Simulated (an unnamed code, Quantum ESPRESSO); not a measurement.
# HfO2 (Fm-3m): from the cell to the phonon bands, part 2 of 4

Aim: the phonon dispersion of HfO2 (Fm-3m), checked by a second program.

Quantum ESPRESSO 7.5; DFT LDA, scalar-relativistic, plane waves, JTH PAW pseudopotentials.

So far. Step 4 (Relaxation): Little changed from the start: no atom moved by 0.005 Å and no cell edge by 0.1 %. Step 5 (Ground state): The cell stands at 0.03 GPa, close enough for phonons. The relaxed cell has a = 4.978 Å (conventional setting).

## 6. Linear response on the mesh

Linear response treats each wavevector in the unit cell, with no supercell; the 4×4×4 mesh fixes the range of the force constants to be had.

Contents of ph.in:

```
phonons
 &inputph
    prefix='x',
    outdir='./tmp',
    fildyn='x.dyn',
    tr2_ph=1.0d-18,
    epsil=.true.,
    ldisp=.true.,
    nq1=4,
    nq2=4,
    nq3=4,
 /
```

Launch:

```bash
OMP_NUM_THREADS=1 mpirun -n 4 ph.x -nk 4 -in ph.in > ph.out
```

Numbers of over 12 decimals in the logs are rounded to 6 here.

Log:

```text
[banners, grids, parts of the stress and lines that vanish by symmetry left out]
[banner, memory and clock lines left out]
Program PHONON v.7.5

[...]
Exchange-correlation= PW
                           (   1   4   0   0   0   0   0)
[...]
(   8 q-points):
[...]
kinetic-energy cut-off    =      50.0000  Ry
     charge density cut-off    =     250.0000  Ry
     convergence threshold     =      1.0E-18
[...]
Exchange-correlation= PW
                           (   1   4   0   0   0   0   0)
[...]
q = (   0.0000000   0.0000000   0.0000000 )
     49 Sym.Ops. (with q -> -q+G )
     G cutoff =  560.4456  (  13851 G-vectors)     FFT grid: ( 36, 36, 36)
     G cutoff =  448.3565  (   9841 G-vectors)  smooth grid: ( 30, 30, 30)
     number of k points=    29
[...]
Mode symmetry, O_h (m-3m)  point group:
[...]
Dielectric constant
[...]
End of electric fields calculation
          Dielectric constant in cartesian axis
          (       5.303443564      -0.000000000      -0.000000000 )
          (      -0.000000000       5.303443564       0.000000000 )
          (      -0.000000000       0.000000000       5.303443564 )
          Effective charges (d Force / dE) in cartesian axis without acoustic sum rule applied (asr)
           atom    1  Hf    Mean Z*:        5.52898
      Ex  (        5.52898       -0.00000       -0.00000 )
      Ey  (       -0.00000        5.52898        0.00000 )
      Ez  (       -0.00000        0.00000        5.52898 )
           atom    2  O     Mean Z*:       -2.76527
      Ex  (       -2.76527       -0.00000        0.00000 )
      Ey  (       -0.00000       -2.76527        0.00000 )
      Ez  (       -0.00000        0.00000       -2.76527 )
           atom    3  O     Mean Z*:       -2.76527
      Ex  (       -2.76527       -0.00000       -0.00000 )
      Ey  (       -0.00000       -2.76527        0.00000 )
      Ez  (       -0.00000        0.00000       -2.76527 )
          Effective charges Sum: Mean:       -0.00157
[...]
Effective charges (d Force / dE) in cartesian axis with asr applied:
           atom    1  Hf    Mean Z*:        5.52950
[...]
atom    2  O     Mean Z*:       -2.76475
[...]
atom    3  O     Mean Z*:       -2.76475
[...]
Representation #   1 modes #   1   2   3
[...]
End of self-consistent calculation
     Convergence has been achieved
     Representation #   2 modes #   4   5   6
[...]
End of self-consistent calculation
     Convergence has been achieved
     Representation #   3 modes #   7   8   9
[...]
End of self-consistent calculation
     Convergence has been achieved
[...]
Dielectric constant in cartesian axis
          (       5.303443564      -0.000000000      -0.000000000 )
          (      -0.000000000       5.303443564       0.000000000 )
          (      -0.000000000       0.000000000       5.303443564 )
          Effective charges (d Force / dE) in cartesian axis without acoustic sum rule applied (asr)
           atom    1  Hf    Mean Z*:        5.52898
      Ex  (        5.52898       -0.00000       -0.00000 )
      Ey  (       -0.00000        5.52898        0.00000 )
      Ez  (       -0.00000        0.00000        5.52898 )
           atom    2  O     Mean Z*:       -2.76527
      Ex  (       -2.76527       -0.00000        0.00000 )
      Ey  (       -0.00000       -2.76527        0.00000 )
      Ez  (       -0.00000        0.00000       -2.76527 )
           atom    3  O     Mean Z*:       -2.76527
      Ex  (       -2.76527       -0.00000       -0.00000 )
      Ey  (       -0.00000       -2.76527        0.00000 )
      Ez  (       -0.00000        0.00000       -2.76527 )
          Effective charges Sum: Mean:       -0.00157
[...]
Effective charges (d Force / dE) in cartesian axis with asr applied:
           atom    1  Hf    Mean Z*:        5.52950
[...]
atom    2  O     Mean Z*:       -2.76475
[...]
atom    3  O     Mean Z*:       -2.76475
[...]
Effective charges (d P / du) in cartesian axis
[...]
q = (    0.000000000   0.000000000   0.000000000 )
[...]
freq (    1) =      -0.011711 [THz] =      -0.390653 [cm-1]
     freq (    2) =      -0.011711 [THz] =      -0.390653 [cm-1]
     freq (    3) =      -0.011711 [THz] =      -0.390653 [cm-1]
     freq (    4) =       8.021332 [THz] =     267.562835 [cm-1]
     freq (    5) =       8.021332 [THz] =     267.562835 [cm-1]
     freq (    6) =       8.021332 [THz] =     267.562835 [cm-1]
     freq (    7) =      18.239842 [THz] =     608.415639 [cm-1]
     freq (    8) =      18.239842 [THz] =     608.415639 [cm-1]
     freq (    9) =      18.239842 [THz] =     608.415639 [cm-1]
[...]
Mode symmetry, O_h (m-3m)  point group:
     freq (   1-   3) =         -0.4  [cm-1]   --> T_1u G_15  G_4- I
     freq (   4-   6) =        267.6  [cm-1]   --> T_1u G_15  G_4- I
     freq (   7-   9) =        608.4  [cm-1]   --> T_2g G_25' G_5+ R
[...]
Mode symmetry, C_3v (3m)   point group:
[...]
Representation #   1 mode #   1
[...]
End of self-consistent calculation
     Convergence has been achieved
     Representation #   2 mode #   2
[...]
Convergence has been achieved
     Representation #   3 mode #   3
[...]
Convergence has been achieved
     Representation #   4 modes #   4   5
[...]
Convergence has been achieved
     Representation #   5 modes #   6   7
[...]
Convergence has been achieved
     Representation #   6 modes #   8   9
[...]
Convergence has been achieved
[...]
q = (   -0.250000000   0.250000000  -0.250000000 )
[...]
freq (    1) =       2.512322 [THz] =      83.802040 [cm-1]
     freq (    2) =       2.512322 [THz] =      83.802040 [cm-1]
     freq (    3) =       4.633856 [THz] =     154.568802 [cm-1]
     freq (    4) =      10.423049 [THz] =     347.675497 [cm-1]
     freq (    5) =      10.423049 [THz] =     347.675497 [cm-1]
[...]
Mode symmetry, C_3v (3m)   point group:
     freq (   1-   2) =         83.8  [cm-1]   --> E    L_3
     freq (   3-   3) =        154.6  [cm-1]   --> A_1  L_1
     freq (   4-   5) =        347.7  [cm-1]   --> E    L_3
     freq (   6-   6) =        564.3  [cm-1]   --> A_1  L_1
     freq (   7-   8) =        583.3  [cm-1]   --> E    L_3
     freq (   9-   9) =        629.6  [cm-1]   --> A_1  L_1
[...]
Mode symmetry, D_3d (-3m)  point group:
[...]
Representation #   1 mode #   1
[...]
Convergence has been achieved
     Representation #   2 modes #   2   3
[...]
Convergence has been achieved
[...]
Convergence has been achieved
[...]
Convergence has been achieved
[...]
Convergence has been achieved
[...]
q = (    0.500000000  -0.500000000   0.500000000 )
[...]
Mode symmetry, D_3d (-3m)  point group:
     freq (   1-   2) =         98.6  [cm-1]   --> E_u  L_3'
     freq (   3-   3) =        206.7  [cm-1]   --> A_2u L_2'
     freq (   4-   5) =        429.5  [cm-1]   --> E_u  L_3'
     freq (   6-   6) =        524.9  [cm-1]   --> A_2u L_2'
     freq (   7-   8) =        542.4  [cm-1]   --> E_g  L_3
     freq (   9-   9) =        612.3  [cm-1]   --> A_1g L_1
[...]
Mode symmetry, C_4v (4mm)  point group:
[...]
q = (    0.000000000   0.500000000   0.000000000 )
[...]
Mode symmetry, C_4v (4mm)  point group:
     freq (   1-   2) =         82.6  [cm-1]   --> E    G_5 D_5
     freq (   3-   3) =        204.7  [cm-1]   --> A_1  G_1 D_1
     freq (   4-   5) =        281.0  [cm-1]   --> E    G_5 D_5
     freq (   6-   6) =        459.2  [cm-1]   --> B_2  G_4 D_2'
     freq (   7-   8) =        602.6  [cm-1]   --> E    G_5 D_5
     freq (   9-   9) =        679.4  [cm-1]   --> A_1  G_1 D_1
[...]
Mode symmetry, C_s (m)     point group:
[...]
q = (    0.750000000  -0.250000000   0.750000000 )
[...]
Mode symmetry, C_s (m)     point group:
     freq (   1-   1) =        103.5  [cm-1]   --> A''
     freq (   2-   2) =        137.9  [cm-1]   --> A'
     freq (   3-   3) =        204.8  [cm-1]   --> A'
     freq (   4-   4) =        291.0  [cm-1]   --> A'
     freq (   5-   5) =        367.9  [cm-1]   --> A'
     freq (   6-   6) =        377.2  [cm-1]   --> A''
     freq (   7-   7) =        570.2  [cm-1]   --> A''
     freq (   8-   8) =        594.9  [cm-1]   --> A'
     freq (   9-   9) =        681.4  [cm-1]   --> A'
[...]
Mode symmetry, C_2v (mm2)  point group:
[...]
q = (    0.500000000   0.000000000   0.500000000 )
[...]
Mode symmetry, C_2v (mm2)  point group:
     freq (   1-   1) =        100.1  [cm-1]   --> B_1  D_3  S_3
     freq (   2-   2) =        128.1  [cm-1]   --> B_2  D_4  S_4
     freq (   3-   3) =        200.5  [cm-1]   --> A_1  D_1  S_1
     freq (   4-   4) =        251.0  [cm-1]   --> B_2  D_4  S_4
     freq (   5-   5) =        449.6  [cm-1]   --> B_2  D_4  S_4
     freq (   6-   6) =        481.5  [cm-1]   --> B_1  D_3  S_3
     freq (   7-   7) =        504.9  [cm-1]   --> A_2  D_2  S_2
     freq (   8-   8) =        610.4  [cm-1]   --> A_1  D_1  S_1
     freq (   9-   9) =        655.7  [cm-1]   --> A_1  D_1  S_1
[...]
Mode symmetry, D_4h(4/mmm) point group:
[...]
Convergence has been achieved
[...]
q = (    0.000000000  -1.000000000   0.000000000 )
[...]
freq (    8) =      17.632304 [THz] =     588.150363 [cm-1]
     freq (    9) =      21.529768 [THz] =     718.155743 [cm-1]
[...]
Mode symmetry, D_4h(4/mmm) point group:
     freq (   1-   1) =       -202.0  [cm-1]   --> B_1u X_2' M_2'
     freq (   2-   3) =        109.4  [cm-1]   --> E_u  X_5' M_5'
     freq (   4-   4) =        264.0  [cm-1]   --> A_2u X_4' M_4'
     freq (   5-   6) =        334.2  [cm-1]   --> E_g  X_5  M_5
     freq (   7-   8) =        588.2  [cm-1]   --> E_u  X_5' M_5'
     freq (   9-   9) =        718.2  [cm-1]   --> A_1g X_1  M_1
[...]
Mode symmetry, D_2d (-42m) point group:
[...]
Convergence has been achieved
[...]
Convergence has been achieved
[...]
Convergence has been achieved
     Representation #   4 mode #   4
[...]
Convergence has been achieved
     Representation #   5 mode #   5
[...]
Convergence has been achieved
     Representation #   6 modes #   6   7
[...]
End of self-consistent calculation
     Convergence has been achieved
     Representation #   7 modes #   8   9
[...]
End of self-consistent calculation
     Convergence has been achieved
[...]
q = (   -0.500000000  -1.000000000   0.000000000 )
[...]
freq (    1) =       3.022054 [THz] =     100.804875 [cm-1]
     freq (    2) =       3.402744 [THz] =     113.503314 [cm-1]
     freq (    3) =       5.876537 [THz] =     196.020168 [cm-1]
     freq (    4) =       5.876537 [THz] =     196.020168 [cm-1]
[...]
freq (    8) =      18.860862 [THz] =     629.130648 [cm-1]
     freq (    9) =      20.716806 [THz] =     691.038254 [cm-1]
[...]
Mode symmetry, D_2d (-42m) point group:
     freq (   1-   1) =        100.8  [cm-1]   --> A_2  X_4  W_2'
     freq (   2-   2) =        113.5  [cm-1]   --> B_2  X_3  W_2
     freq (   3-   4) =        196.0  [cm-1]   --> E    X_5  W_3
     freq (   5-   5) =        267.5  [cm-1]   --> B_1  X_2  W_1'
     freq (   6-   7) =        489.9  [cm-1]   --> E    X_5  W_3
     freq (   8-   8) =        629.1  [cm-1]   --> B_2  X_3  W_2
     freq (   9-   9) =        691.0  [cm-1]   --> A_1  X_1  W_1
```

Read from the output:

- miss of the charge sum rule: 0.001560 e
- largest acoustic frequency at the zone centre before the sum rule: -0.39 cm⁻¹
- highest optical zone-centre mode (no LO-TO term): 608.4 cm⁻¹
- lowest optical zone-centre mode: 267.6 cm⁻¹
- mean high-frequency dielectric constant: 5.303
- largest Born charge in size (third of the trace): 5.529 e
- lowest mode on the q mesh (acoustic ones at the zone centre apart): -202.0 cm⁻¹

Frequencies (cm⁻¹) at each irreducible wavevector; negative means imaginary. Frequencies by wavevector:

```csv
q (fractions),star,mode 1,mode 2,mode 3,mode 4,mode 5,mode 6,mode 7,mode 8,mode 9
0 0 0,1,-0.39,-0.39,-0.39,267.6,267.6,267.6,608.4,608.4,608.4
0 0 0.25,8,83.8,83.8,154.6,347.7,347.7,564.3,583.2,583.2,629.6
0 0 -0.5,4,98.62,98.62,206.7,429.5,429.5,524.9,542.4,542.4,612.3
0 0.25 0.25,6,82.56,82.56,204.7,281,281,459.2,602.6,602.6,679.4
0 0.25 -0.5,24,103.5,137.9,204.8,291,367.9,377.2,570.2,594.9,681.4
0 0.25 -0.25,12,100.1,128.1,200.5,251,449.6,481.5,504.9,610.4,655.7
0 -0.5 -0.5,3,-202,109.5,109.5,264,334.2,334.2,588.1,588.1,718.2
0.25 -0.5 -0.25,6,100.8,113.5,196,196,267.5,489.9,489.9,629.1,691
```

Born charge (rows field, columns displacement), before the sum rule (e), principal values of the symmetric part by kind of site:

```csv
atom,atoms with these values,low,middle,high,mean
Hf1,1,5.53,5.53,5.53,5.53
O2,2,-2.77,-2.77,-2.77,-2.77
```

In full for Hf1:

```
5.53 0.00 0.00
0.00 5.53 0.00
0.00 0.00 5.53
```

High-frequency dielectric tensor:

```
5.30 0.00 0.00
0.00 5.30 0.00
0.00 0.00 5.30
```

The acoustic modes at Γ come out as far as 0.4 cm⁻¹ from zero, where they should vanish, a small numerical error; the Born charges miss their sum rule by 0.0016 e, which is good.

## 7. Fourier transform to real space

The dynamical matrices of the mesh are Fourier-transformed to force constants in real space, after the long-range dipole part is taken out.

Contents of q2r.in:

```
 &input
    fildyn='x.dyn',
    zasr='simple',
    flfrc='x.fc',
 /
```

Launch:

```bash
q2r.x < q2r.in > q2r.out
```

Log:

```text
[banners, grids, parts of the stress and lines that vanish by symmetry left out]
[banner, memory and clock lines left out]
Program Q2R v.7.5

  reading grid info from file x.dyn0

  reading force constants from file x.dyn1
 macroscopic fields = T
   5.30344  -0.00000  -0.00000
  -0.00000   5.30344   0.00000
[...]
na=            1
[...]
na=            2
[...]
na=            3
[...]
-0.00000  -2.76527   0.00000
  -0.00000   0.00000  -2.76527
  alpha Ewald:    2.241782
  nqs=            1
 q=   0.00000000  0.00000000  0.00000000
  reading force constants from file x.dyn2
  alpha Ewald:    2.241782
  nqs=            8
 q=  -0.25000000  0.25000000 -0.25000000
[...]
reading force constants from file x.dyn7
  alpha Ewald:    2.241782
  nqs=            3
[...]
reading force constants from file x.dyn8
  alpha Ewald:    2.241782
  nqs=            6
[...]
q=  -1.00000000 -0.50000000  0.00000000
 q=   0.00000000 -0.50000000 -1.00000000

      q-space grid ok, #points =   64

      fft-check success (sum of imaginary terms < 10^-12)
```

## 8. Interpolated phonon bands

From the force constants any wavevector is cheap; points of the mesh come back as solved, but for the sum rule and, in polar crystals, the LO-TO term at Γ; the rest is interpolation.

Contents of matdyn.in:

```
 &input
    asr='simple',
    flfrc='x.fc',
    flfrq='x.freq',
    flvec='x.modes',
    q_in_band_form=.true.,
    q_in_cryst_coord=.true.,
 /
8
  0.0000000   0.0000000   0.0000000  12  ! GAMMA
  0.0000000   0.5000000   0.5000000  12  ! X
  0.0000000   0.6250000   0.3750000   1  ! U
 -0.3750000   0.3750000  -0.0000000  12  ! K
  0.0000000   0.0000000   0.0000000  12  ! GAMMA
 -0.0000000   0.5000000  -0.0000000  12  ! L
 -0.2500000   0.5000000   0.2500000  12  ! W
  0.0000000   0.5000000   0.5000000   1  ! X
```

Launch:

```bash
matdyn.x -in matdyn.in > matdyn.out
```

Log:

```text
[banner, memory and clock lines left out]
Program MATDYN v.7.5

 mass for atomic type   1 not given; uses mass from file x.fc
 mass for atomic type   2 not given; uses mass from file x.fc
```

This step gave:

```
lowest frequency on the path : -202.0 cm⁻¹
```

Matdyn.x, sum rule simple. Phonon branches along the path, in cm⁻¹:

```csv
point,branch 1,branch 2,branch 3,branch 4,branch 5,branch 6,branch 7,branch 8,branch 9
Γ,0,0,0,268,268,608,608,608,641
halfway,83,83,205,281,281,459,603,603,679
X,-202,109,109,264,334,334,588,588,718
halfway,-168,108,127,252,340,352,582,592,713
U,46,105,162,228,352,397,562,598,698
jump to K,46,105,162,228,352,397,562,598,698
halfway,94,96,183,271,419,515,549,613,640
Γ,0,0,0,268,268,608,608,608,641
halfway,84,84,155,348,348,564,583,583,630
L,99,99,207,430,430,525,542,542,612
halfway,103,155,188,324,347,471,521,608,664
W,101,114,196,196,268,490,490,629,691
halfway,-136,111,139,243,309,393,562,606,707
X,-202,109,109,264,334,334,588,588,718
```

The phonon branches as a text plot (rows in cm⁻¹):

```
    699 |       ************                            *********
    661 | ******            ****                     ***
    622 |******             ************************* ********
    584 |  **  *************     ****   *******    ***        ***
    546 |    *            ***  ***          **********      **
    507 |     *              ** *                ***  ******
    469 |      *            ****                    ****** *
    431 |                 ** ** *               *****       *
    392 |       *        *  *    *            **   ***       **
    354 |             ******      *         **       **        **
    316 |        *****             *      **          *      ****
    277 |********  ****        ***********             ******   *
    239 |       ***    ********                         *   ****
    201 |      *  *         *****             ********* ****
    162 |    **          ****    *          **        ***   **
    124 |   *     ********** ***  **      **       *** **********
     86 |  *  ****        ***********    * ************   **
     47 | * **                    ***** ***
      9 |***       *                 ***                    *
    -29 |
    -68 |                *
   -106 |                                                    *
   -144 |               *                                     *
   -183 |           ****                                       **
         Γ           X  U|K            Γ         L        W     X
```

The path dips to 202i cm⁻¹.

## 9. Sums over the zone

Sums over the zone need many more wavevectors than were solved, so the interpolation is sampled on a dense mesh.

Contents of matdyn.in:

```
 &input
    asr='simple',
    flfrc='x.fc',
    dos=.true.,
    fldos='x.dos',
    nk1=16,
    nk2=16,
    nk3=16,
    deltaE=1.0,
 /
```

Launch:

```bash
matdyn.x -in matdyn.in > matdyn.out
```

Log:

```text
[banner, memory and clock lines left out]
Program MATDYN v.7.5

 mass for atomic type   1 not given; uses mass from file x.fc
 mass for atomic type   2 not given; uses mass from file x.fc
```

Numbers from this step:

| Property | Result |
| --- | --- |
| share of modes beyond 3i cm⁻¹ on the dense interpolated mesh | 0.0068 |

The phonon density of states has structure finer than the step of the table below, so its rows give means over 25 cm⁻¹, whole bins alone (the curve runs from -202 to 716 cm⁻¹). Peaks (cm⁻¹: height): total 104.0: 0.0693, 200.0: 0.0313, 284.0: 0.0173, 602.0: 0.0499, 644.0: 0.0160; Hf 104.0: 0.0677, 200.0: 0.0286; O 284.0: 0.0158, 602.0: 0.0499, 644.0: 0.0149.

Tetrahedra. The phonon density of states by wavenumber; means over each step; values in 1/cm⁻¹/cell:

```csv
wavenumber (cm⁻¹),total,Hf,O
-175,2.0e-4,0,2.0e-4
-150,3.2e-4,8.9e-7,3.1e-4
-125,3.4e-4,9.7e-6,3.3e-4
-100,3.2e-4,1.6e-5,3.1e-4
-75,3.2e-4,2.8e-5,2.9e-4
-50,3.6e-4,5.0e-5,3.1e-4
-25,4.0e-4,7.8e-5,3.2e-4
0,4.7e-4,1.3e-4,3.4e-4
25,9.6e-4,5.5e-4,4.1e-4
50,0.00289,0.00229,6.0e-4
75,0.00811,0.00718,9.3e-4
100,0.0416,0.0400,0.00157
125,0.0177,0.0159,0.00177
150,0.0123,0.0103,0.00200
175,0.00973,0.00853,0.00120
200,0.0210,0.0189,0.00209
225,0.00780,0.00620,0.00159
250,0.00777,0.00466,0.00311
275,0.0110,0.00146,0.00954
300,0.0140,8.2e-4,0.0132
325,0.0137,5.0e-4,0.0132
350,0.0112,3.7e-4,0.0108
375,0.0101,2.6e-4,0.00982
400,0.0101,1.9e-4,0.00994
425,0.0106,1.4e-4,0.0105
450,0.00892,1.0e-4,0.00881
475,0.00916,1.0e-4,0.00906
500,0.00480,4.5e-5,0.00476
525,0.0116,1.9e-5,0.0115
550,0.0140,1.0e-5,0.0140
575,0.0157,1.5e-5,0.0157
600,0.0350,4.1e-5,0.0349
625,0.0114,1.7e-4,0.0112
650,0.0132,6.4e-4,0.0126
675,0.0132,2.2e-4,0.0130
700,0.00902,5.4e-5,0.00897
```

[end of part 2 of 4]

[Host names and launcher messages were left out of these logs when they were recorded.]

[Logs are printed without paths, hosts, clocks, repeated set-up lines and the standing remarks that a program may print on its own settings, such as how far it seeks lower states.]

[Hosts, paths, dates, database ids (printed as entryN), source tags and the programs' standing remarks are cut or masked in the printed files.]
